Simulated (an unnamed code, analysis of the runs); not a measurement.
# Scatterers in a linear C chain, part 4 of 5

Wanted: T(E), conductance and thermopower of the chain with each of a few defects.

unnamed code; DFT LDA, plane waves, PAW; relaxation of a chain's period (the session's first sound run).

So far, conductance of the junction (G₀): step 4 (transmission between the leads, 16 atoms, spin none, defect …) 0.984; step 7 (spin polarised, linear C chain, one C replaced by Ni, defect …) 1.33.

### 8. Landauer integrals, 16 atoms

This step: Landauer integrals over the computed T(E), interpolated linearly between its energies (analysis of the runs above).

Numbers from this step:

```
conductance at 300 K, interpolated from T(E) : 1.333 G₀
thermopower at 300 K                         : 3.952 μV/K
Lorenz number over L0                        : 0.9983
spin polarisation of the transmission        : -12.89 %
```

T(E) held rigid; rough near sharp steps of T(E). The conductance at 300 K by shift of the leads' level:

shift of the leads' level (eV), conductance at 300 K (G₀) and a bar from the least value:
```
     -1.6       1.91 #############################
     -1.4       1.96 ##############################
     -1.2       1.93 #############################
     -1.0       1.87 ############################
     -0.8       1.79 ##########################
     -0.6       1.70 ########################
     -0.4       1.59 ######################
     -0.2       1.47 ###################
      0.0       1.33 ################
      0.2       1.19 ############
      0.4       1.05 #########
      0.6       0.93 ######
      0.8       0.83 ####
      1.0       0.75 ##
      1.2       0.70 #
      1.4       0.66 
      1.6       0.64
```

T(E) held rigid; rough near sharp steps of T(E). Thermopower at 300 K against shift of the leads' level:

shift of the leads' level (eV), thermopower at 300 K (μV/K) and a bar from the least value:
```
     -1.6      -1.92 
     -1.4      -0.05 #########
     -1.2       0.96 #############
     -1.0       1.42 ###############
     -0.8       1.71 #################
     -0.6       2.07 ##################
     -0.4       2.61 #####################
     -0.2       3.28 ########################
      0.0       3.95 ###########################
      0.2       4.45 #############################
      0.4       4.61 ##############################
      0.6       4.41 #############################
      0.8       3.90 ###########################
      1.0       3.17 #######################
      1.2       2.34 ####################
      1.4       1.49 ################
      1.6       0.69 ############
```

The two levels move by half the bias each and T(E) is held rigid. Table of current from the zero-bias T(E) by bias:

```csv
bias (V),current from the zero-bias T(E) (μA)
0.000,0
0.100,10.3
0.200,20.7
0.300,31.0
0.400,41.3
0.500,51.6
0.600,61.9
0.700,72.1
0.800,82.4
0.900,92.6
1.000,103
1.100,113
1.200,123
1.300,133
1.400,144
1.500,154
1.600,164
1.700,174
1.800,184
1.900,194
2.000,204
```

The thermopower is 3.95 μV/K. The Lorenz ratio is 1.00, where the Wiedemann-Franz law gives 1. Moving the level by up to 0.1 eV either way gives 3.6 to 4.2 μV/K.

### 9. Relaxing the junction, 18 atoms, spin none, defect HH set into the chain

This step: DFT LDA, plane waves, PAW; relaxation of a junction in a chain, ends held (unnamed code).

System of this step: linear C chain, HH set into the chain. The cell holds 18 atoms: 16 C and 2 H. Its edges and angles: a = 7.500 Å, b = 7.500 Å, c = 21.876 Å, α = 90.0°, β = 90.0°, γ = 90.0°. Regions: held atoms, 7 atoms (7 C); free atoms, 11 atoms (9 C and 2 H). Vacuum lies along a and b. The structure's axis is c.

11 atoms at the defect are free to relax, while 7 stay where the perfect chain has them, so that the ends still repeat as a lead.

Input file input.yaml:

```yaml
crystal:
  lattice:
    - [7.5, 0.0, 0.0]
    - [0.0, 7.5, 0.0]
    - [0.0, 0.0, 21.8761574276]
  atoms:
    - { symbol: C, position: [0.5, 0.5, 0.0] }
    - { symbol: C, position: [0.5, 0.5, 0.058301936] }
    - { symbol: C, position: [0.5, 0.5, 0.116603873] }
    - { symbol: C, position: [0.5, 0.5, 0.174905809] }
    - { symbol: C, position: [0.5, 0.5, 0.233207746] }
    - { symbol: C, position: [0.5, 0.5, 0.291509682] }
    - { symbol: C, position: [0.5, 0.5, 0.349811618] }
    - { symbol: C, position: [0.5, 0.5, 0.408113555] }
    - { symbol: C, position: [0.5, 0.5, 0.466415491] }
    - { symbol: C, position: [0.5, 0.5, 0.591886445] }
    - { symbol: C, position: [0.5, 0.5, 0.650188382] }
    - { symbol: C, position: [0.5, 0.5, 0.708490318] }
    - { symbol: C, position: [0.5, 0.5, 0.766792254] }
    - { symbol: C, position: [0.5, 0.5, 0.825094191] }
    - { symbol: C, position: [0.5, 0.5, 0.883396127] }
    - { symbol: C, position: [0.5, 0.5, 0.941698064] }
    - { symbol: H, position: [0.5, 0.5, 0.512881604] }
    - { symbol: H, position: [0.5, 0.5, 0.551736691] }
kpoints:
  mp_grid: { grid: [1, 1, 3] }
scf:
  occupations: { method: fermi_dirac, width: 0.05 }
hamiltonian:
  xc: lda
relax:
  constraints: [{ sites: [0, 1, 2, 3, 13, 14, 15] }]
  f_tol: 0.03
  max_steps: 40
```

The run is started by

```
$ dft run input.yaml --threads 4 --pin off --max-ram 8192MiB --backend cpu --events-out ev --progress --plain --runs-dir out
```

Numbers of over 12 decimals in the logs are rounded to 6 here.

What it wrote:

```text
[...]
Crystal: 18 atoms, lattice volume = 1230.534 Å³
Basis set: ecut = 420 eV, 24089 PW (Γ)
Bands: 51, of which v1, the nominal top of the filled ones, is band 33 counted from 1 (32 counted from 0)
Symmetry: 8 space group operations
[...]
k-points: 2 of 3 (time reversal used)
[...]
SCF iter   1: F=—  HF=-3894.934261 eV  |F-HF|=—  |Δ(HF+E_count)|=         —  Δρ=5.59e-3  dr2=4.72e-1  ethr=1.77e-3  ⟨swp⟩=12.5  Hψ=690  notcnv=0  defer=7
[...]
SCF iter   9: F=-3894.887522 eV  HF=-3894.887516 eV  |F-HF|=6.52e-6  |Δ(HF+E_count)|=   8.84e-5  Δρ=2.70e-5  dr2=5.93e-6  ethr=3.41e-8  ⟨swp⟩=4.0  Hψ=308  notcnv=0
SCF 1 converged in 9 iterations: F = -3894.887522 eV  dr2 = 5.93e-6
[...]
relax step   1: F+E_penalty+E_count = -3894.88752227 eV  Δ(F+E_penalty+E_count) = +0.000e0 eV  max|allowed force component| = 1.806e1 eV/Å  Δτ_max = 0.0000 Å  (9 SCF iters, dr2 threshold 2.25e-5 eV, accepted)
[...]
SCF iter   9: F=-3896.929685 eV  HF=-3896.929691 eV  |F-HF|=6.02e-6  |Δ(HF+E_count)|=   7.11e-6  Δρ=4.31e-5  dr2=1.63e-5  ethr=1.52e-7  ⟨swp⟩=2.0  Hψ=314  notcnv=0
SCF 2 converged in 9 iterations: F = -3896.929685 eV  dr2 = 1.63e-5
[...]
relax step   2: F+E_penalty+E_count = -3896.92968454 eV  Δ(F+E_penalty+E_count) = -2.042e0 eV  max|allowed force component| = 1.773e0 eV/Å  Δτ_max = 0.1703 Å  (9 SCF iters, dr2 threshold 1.00e-4 eV, accepted)
SCF iter   1: F=—  HF=-3897.027593 eV  |F-HF|=—  |Δ(HF+E_count)|=         —  Δρ=2.97e-3  dr2=7.97e-2  ethr=1.55e-3  ⟨swp⟩=3.0  Hψ=202  notcnv=0  defer=21
[...]
SCF iter   7: F=-3896.998507 eV  HF=-3896.998520 eV  |F-HF|=1.22e-5  |Δ(HF+E_count)|=   9.13e-5  Δρ=5.59e-5  dr2=2.58e-5  ethr=1.52e-7  ⟨swp⟩=3.0  Hψ=314  notcnv=0
SCF 3 converged in 7 iterations: F = -3896.998507 eV  dr2 = 2.58e-5
[...]
relax step   3: F+E_penalty+E_count = -3896.99850747 eV  Δ(F+E_penalty+E_count) = -6.882e-2 eV  max|allowed force component| = 4.124e-1 eV/Å  Δτ_max = 0.0486 Å  (7 SCF iters, dr2 threshold 1.00e-4 eV, accepted)
[...]
relax step   4: F+E_penalty+E_count = -3897.00005633 eV  Δ(F+E_penalty+E_count) = -1.549e-3 eV  max|allowed force component| = 5.347e-2 eV/Å  Δτ_max = 0.0069 Å  (7 SCF iters, dr2 threshold 1.06e-5 eV, accepted)
SCF iter   1: F=—  HF=-3897.000499 eV  |F-HF|=—  |Δ(HF+E_count)|=         —  Δρ=4.63e-5  dr2=2.66e-5  ethr=2.18e-7  ⟨swp⟩=2.0  Hψ=155  notcnv=0  defer=21
[...]
SCF iter   6: F=-3897.000084 eV  HF=-3897.000084 eV  |F-HF|=4.66e-8  |Δ(HF+E_count)|=   5.73e-8  Δρ=2.26e-6  dr2=6.38e-8  ethr=1.52e-10  ⟨swp⟩=4.0  Hψ=330  notcnv=0
SCF 5 converged in 6 iterations: F = -3897.000084 eV  dr2 = 6.38e-8
relax step   5: F+E_penalty+E_count = -3897.00008361 eV  Δ(F+E_penalty+E_count) = -2.727e-5 eV  max|allowed force component| = 6.530e-3 eV/Å  Δτ_max = 0.0007 Å  (6 SCF iters, accepted)
SCF converged after 6 iterations
Free energy (F): -3897.000084 eV
[...]
Internal energy: -3897.000076 eV  (E = F + TS)
E sigma→0 (E₀):  -3897.000080 eV
Entropy (-TS):   -0.000008 eV (-0.000 meV/atom)
Fermi energy:    -3.925682 eV
[...]
--- Forces (eV/Å), atoms counted from 1 ---
  atom   1  C      0.00000000     0.00000000    -2.85263731
  atom   2  C     -0.00000000     0.00000000     2.99949371
  atom   3  C     -0.00000000     0.00000000    -3.47468446
  atom   4  C     -0.00000000     0.00000000    -1.03068153
  atom   5  C      0.00000000     0.00000000     0.00098217
  atom   6  C      0.00000000     0.00000000    -0.00227538
  atom   7  C      0.00000000     0.00000000     0.00089293
  atom   8  C     -0.00000000     0.00000000    -0.00220695
  atom   9  C      0.00000000     0.00000000     0.00647894
  atom  10  C      0.00000000     0.00000000    -0.00571617
  atom  11  C      0.00000000     0.00000000     0.00363446
  atom  12  C     -0.00000000     0.00000000    -0.00235760
  atom  13  C     -0.00000000     0.00000000     0.00200322
  atom  14  C     -0.00000000     0.00000000     4.63041040
  atom  15  C      0.00000000     0.00000000    -3.18594756
  atom  16  C      0.00000000     0.00000000     2.91357394
  atom  17  H     -0.00000000     0.00000000    -0.00653037
  atom  18  H      0.00000000     0.00000000     0.00583708
  max |Σ_I F_I| component: 2.70e-4 eV/Å
--- Relaxed structure (5 steps of the walk, 5 accepted, 0 SCFs on fresh bases) ---
  F+E_penalty+E_count = -3897.00008361 eV   max|allowed force component| = 6.530e-3 eV/Å
  atoms:
    - { symbol: C, position: [0.5, 0.5, 0.0] }
    - { symbol: C, position: [0.5, 0.5, 0.058302] }
    - { symbol: C, position: [0.5, 0.5, 0.116603873] }
    - { symbol: C, position: [0.5, 0.5, 0.174905809] }
    - { symbol: C, position: [0.5, 0.5, 0.230561] }
    - { symbol: C, position: [0.5, 0.5, 0.288672] }
    - { symbol: C, position: [0.5, 0.5, 0.343969] }
    - { symbol: C, position: [0.5, 0.5, 0.402755] }
    - { symbol: C, position: [0.5, 0.5, 0.457288] }
    - { symbol: C, position: [0.5, 0.5, 0.598525] }
    - { symbol: C, position: [0.5, 0.5, 0.653098] }
    - { symbol: C, position: [0.5, 0.5, 0.711809] }
    - { symbol: C, position: [0.5, 0.5, 0.767229] }
    - { symbol: C, position: [0.5, 0.5, 0.825094191] }
    - { symbol: C, position: [0.5, 0.5, 0.883396] }
    - { symbol: C, position: [0.5, 0.5, 0.941698] }
    - { symbol: H, position: [0.5, 0.5, 0.503865] }
    - { symbol: H, position: [0.5, 0.5, 0.551950] }
```

Run time: 12 s. Hardware: 4 threads of Arm Neoverse V1, shared host; peak memory 0.92 GiB; 43 s of CPU time.

Relaxation path:

```csv
step,energy less that of the first step (eV),largest force component (eV/Å)
1,0.0000,18.0565
2,-2.0422,1.7732
3,-2.1110,0.4124
4,-2.1125,0.0535
5,-2.1126,0.0065
```

The run keeps the 8 symmetry operations that it works with, so distortions that break them were not tested.

The atoms that moved most (Å):

```csv
atom,dx,dy,dz,length
C9,0.000,0.000,-0.200,0.200
H17,0.000,0.000,-0.197,0.197
C10,0.000,0.000,0.145,0.145
C7,0.000,0.000,-0.128,0.128
C8,0.000,0.000,-0.117,0.117
C12,0.000,0.000,0.073,0.073
C11,0.000,0.000,0.064,0.064
C6,0.000,0.000,-0.062,0.062
```

Final coordinates:

```cif
data_structure
_symmetry_space_group_name_H-M 'P 1'
_symmetry_Int_Tables_number 1
_cell_length_a 7.5000
_cell_length_b 7.5000
_cell_length_c 21.8762
_cell_angle_alpha 90.000
_cell_angle_beta 90.000
_cell_angle_gamma 90.000
_cell_volume 1230.53
loop_
_atom_site_label
_atom_site_type_symbol
_atom_site_fract_x
_atom_site_fract_y
_atom_site_fract_z
_atom_site_occupancy
C1 C 0.50000 0.50000 0.00000 1
C2 C 0.50000 0.50000 0.05830 1
C3 C 0.50000 0.50000 0.11660 1
C4 C 0.50000 0.50000 0.17491 1
C5 C 0.50000 0.50000 0.23056 1
C6 C 0.50000 0.50000 0.28867 1
C7 C 0.50000 0.50000 0.34397 1
C8 C 0.50000 0.50000 0.40275 1
C9 C 0.50000 0.50000 0.45729 1
C10 C 0.50000 0.50000 0.59853 1
C11 C 0.50000 0.50000 0.65310 1
C12 C 0.50000 0.50000 0.71181 1
C13 C 0.50000 0.50000 0.76723 1
C14 C 0.50000 0.50000 0.82509 1
C15 C 0.50000 0.50000 0.88340 1
C16 C 0.50000 0.50000 0.94170 1
H17 H 0.50000 0.50000 0.50387 1
H18 H 0.50000 0.50000 0.55195 1
```

The largest force component on a free atom ends at 0.007 eV/Å, under the limit of 0.03. The first H ends nearest to C at 1.02 Å.

### 10. Transmission, 18 atoms, spin none, defect HH set into the chain

This step: DFT LDA, plane waves, PAW; transmission of a junction in a chain (unnamed code).

The transmission is computed for this geometry, without spin, unlike the transmission run before.

Input file input.yaml:

```yaml
crystal:
  lattice:
    - [7.5, 0.0, 0.0]
    - [0.0, 7.5, 0.0]
    - [0.0, 0.0, 21.8761574276]
  atoms:
    - { symbol: C, position: [0.5, 0.5, 0.0] }
    - { symbol: C, position: [0.5, 0.5, 0.058301936] }
    - { symbol: C, position: [0.5, 0.5, 0.116603873] }
    - { symbol: C, position: [0.5, 0.5, 0.174905809] }
    - { symbol: C, position: [0.5, 0.5, 0.230561215] }
    - { symbol: C, position: [0.5, 0.5, 0.2886715555] }
    - { symbol: C, position: [0.5, 0.5, 0.3439693883] }
    - { symbol: C, position: [0.5, 0.5, 0.4027546632] }
    - { symbol: C, position: [0.5, 0.5, 0.4572880861] }
    - { symbol: C, position: [0.5, 0.5, 0.5985254079] }
    - { symbol: C, position: [0.5, 0.5, 0.6530980211] }
    - { symbol: C, position: [0.5, 0.5, 0.7118094016] }
    - { symbol: C, position: [0.5, 0.5, 0.7672288016] }
    - { symbol: C, position: [0.5, 0.5, 0.825094191] }
    - { symbol: C, position: [0.5, 0.5, 0.883396127] }
    - { symbol: C, position: [0.5, 0.5, 0.941698064] }
    - { symbol: H, position: [0.5, 0.5, 0.5038654711] }
    - { symbol: H, position: [0.5, 0.5, 0.5519496982] }
kpoints:
  mp_grid: { grid: [1, 1, 6] }
scf:
  occupations: { method: fermi_dirac, width: 0.05 }
hamiltonian:
  xc: lda
output:
  transmission:
    e_range: [-2, 2]
    de: 0.035
    kmesh: [1, 1]
    reduced_basis: true
    leads: [[15, 0]]
  dos: { projected: true, e_range: [-4, 3] }
  write_potential: true
  write_density: true
  volumetric_format: npy
```

What it wrote:

```text
[...]
Crystal: 18 atoms, lattice volume = 1230.534 Å³
Basis set: ecut = 420 eV, 24089 PW (Γ)
Bands: 51, of which v1, the nominal top of the filled ones, is band 33 counted from 1 (32 counted from 0)
Symmetry: 8 space group operations
[...]
k-points: 4 of 6 (time reversal used)
[...]
SCF iter   1: F=—  HF=-3897.026733 eV  |F-HF|=—  |Δ(HF+E_count)|=         —  Δρ=5.37e-3  dr2=3.06e-1  ethr=1.77e-3  ⟨swp⟩=13.2  Hψ=1432  notcnv=0  defer=18
[...]
SCF iter  12: F=-3897.000469 eV  HF=-3897.000469 eV  |F-HF|=1.06e-8  |Δ(HF+E_count)|=   1.15e-7  Δρ=2.03e-6  dr2=7.65e-8  ethr=1.52e-10  ⟨swp⟩=25.2  Hψ=1254  notcnv=0
SCF 1 converged in 12 iterations: F = -3897.000469 eV  dr2 = 7.65e-8
[...]
transmission: 28 of 168 steps passed
transmission: 56 of 168 steps passed
[...]
transmission: 168 of 168 steps passed
[...]
SCF converged after 12 iterations
Free energy (F): -3897.000469 eV
[...]
Internal energy: -3897.000461 eV  (E = F + TS)
E sigma→0 (E₀):  -3897.000465 eV
Entropy (-TS):   -0.000007 eV (-0.000 meV/atom)
Fermi energy:    -3.924779 eV
[...]
--- Band table (eV) ---
  k-point 0: bands = [... 29 lower, -5.8443, -5.8443, -4.5646, -4.5646, -3.2950, -3.2950, -1.6250, -1.6250, ... 14 higher]
  k-point 1: bands = [... 29 lower, -5.8245, -5.8245, -4.5891, -4.5891, -3.2608, -3.2608, -1.6902, -1.6902, ... 14 higher]
  k-point 2: bands = [... 29 lower, -5.7849, -5.7849, -4.6373, -4.6373, -3.1908, -3.1908, -1.8091, -1.8091, ... 14 higher]
  k-point 3: bands = [... 29 lower, -5.7651, -5.7651, -4.6613, -4.6613, -3.1544, -3.1544, -1.8655, -1.8655, ... 14 higher]
--- Transmission ---
  basis      : 497 plane waves across, 28 finite elements along
  points     : 1, standing for a mesh of 1 x 1
[...]
filled         : 46.5 meV under the level at which it is neutral
    channels       : 2.000000e0 a spin
[...]
junction   : crystal 0 to crystal 0, -0.11 to 20.49 Å
    transmission   : 3.286474e-2 a spin
[...]
conductance    : 4.5361e12 S/m² at 300 K (4.5372e12 on every other energy)
[...]
resistance     : 2.1682e-1 Ω µm² beyond half of each lead's own
```

Elapsed: 21 s, on 4 threads; peak memory 1.3 GiB.

This step gave:

```yaml
transmission_at_the_energy_nearest_the_fermi_level_one_spin: 0.03286
step_of_the_lead_s_hamiltonian: 4.6 meV
conductance_of_the_junction: 0.03293 G₀
```

Transmission, one spin against energy, zero at the Fermi level:

energy (eV), transmission, one spin and a bar from the least value:
```
   -2.000      0.029 #
   -1.790      0.027 #
   -1.615      0.026 
   -1.405      0.026 
   -1.195      0.025 
   -0.985      0.026 
   -0.810      0.027 
   -0.600      0.028 #
   -0.390      0.029 #
   -0.215      0.031 ##
   -0.005      0.033 ###
    0.205      0.035 ####
    0.415      0.039 #####
    0.590      0.042 #######
    0.800      0.047 ########
    1.010      0.053 ###########
    1.185      0.060 ##############
    1.395      0.070 ##################
    1.605      0.084 #######################
    1.815      0.101 ##############################
```

The open channels of the lead, one spin stays at 2 for energy from -2 to 1.99 eV.

Projected DOS an atom over height of the atomic layer and energy from the Fermi level.  broadened by a Gaussian of 0.15 eV, since few k-points sample the long cell.

Ten even steps from '0' (0.00 states/eV) to '9' (1.17 states/eV), each cell a mean:
```
000000000000000000
000000000000000000
324140404004050513
436160606007071725
001010101001010101
000000000000000000
000000000000000000
101010101001010101
437270706007081826
224140403004040413
000000000000000000
000000000000000000
220302113002012030
560907529007246091
220302103002012030
000000000000000000
115014034004305115
128127057007507218
001001011001101001
230120022002301310
780372075007903940
230120022002301310
```
Columns: height of the atomic layer (Å) from 0 to 20.6 (not evenly spaced); rows upwards: energy from the Fermi level (eV) from -3.98 to 1.47.

The conductance is 0.0329 G₀, with 2 channels a spin open in the lead. The lead's Hamiltonian steps by 4.6 meV, which the program lets pass, though it counts in the error estimate.

### 11. Conductance and thermopower from T(E), 18 atoms

This step: Landauer integrals over the computed T(E), interpolated linearly between its energies (analysis of the runs above).

Numbers from this step:

* conductance at 300 K, interpolated from T(E): 0.03293 G₀
* thermopower at 300 K: -2.469 μV/K
* Lorenz number over L0: 1.000

T(E) held rigid; rough near sharp steps of T(E). Conductance at 300 K against shift of the leads' level:

```csv
shift of the leads' level (eV),conductance at 300 K (G₀)
-1.6,0.0263
-1.4,0.0256
-1.2,0.0255
-1.0,0.0259
-0.8,0.0266
-0.6,0.0278
-0.4,0.0292
-0.2,0.0309
0.0,0.0329
0.2,0.0354
0.4,0.0384
0.6,0.0421
0.8,0.0469
1.0,0.0530
1.2,0.0608
1.4,0.0709
1.6,0.0836
```

T(E) held rigid; rough near sharp steps of T(E). Thermopower at 300 K against shift of the leads' level:

```csv
shift of the leads' level (eV),thermopower at 300 K (μV/K)
-1.65,1.51
-1.55,1.17
-1.45,0.793
-1.40,0.598
-1.30,0.208
-1.20,-0.164
-1.10,-0.509
-1.05,-0.668
-0.95,-0.958
-0.85,-1.21
-0.75,-1.43
-0.65,-1.61
-0.60,-1.69
-0.50,-1.84
-0.40,-1.97
-0.30,-2.09
-0.20,-2.21
-0.15,-2.27
-0.05,-2.40
0.05,-2.54
0.15,-2.70
0.20,-2.79
0.30,-2.97
0.40,-3.18
0.50,-3.41
0.60,-3.66
0.65,-3.79
0.75,-4.06
0.85,-4.34
0.95,-4.63
1.05,-4.92
1.10,-5.06
1.20,-5.34
1.30,-5.61
1.40,-5.86
1.45,-5.97
1.55,-6.18
1.65,-6.34
```

The two levels move by half the bias each and T(E) is held rigid. The current from the zero-bias T(E) by bias:

```csv
bias (V),current from the zero-bias T(E) (μA)
0.000,0
0.100,0.255
0.200,0.511
0.300,0.766
0.400,1.02
0.500,1.28
0.600,1.54
0.700,1.80
0.800,2.06
0.900,2.32
1.000,2.59
1.100,2.85
1.200,3.12
1.300,3.39
1.400,3.67
1.500,3.95
1.600,4.23
1.700,4.52
1.800,4.81
1.900,5.11
2.000,5.41
```

The thermopower is -2.47 μV/K. The Lorenz ratio is 1.00, where the Wiedemann-Franz law gives 1. Moving the level by up to 0.1 eV either way gives -2.6 to -2.3 μV/K.

[end of part 4 of 5]

[Logs are printed without paths, hosts, clocks, repeated set-up lines and the standing remarks that a program may print on its own settings, such as how far it seeks lower states.]

[Hosts, paths, dates, database ids (printed as entryN), source tags and the programs' standing remarks are cut or masked in the printed files.]
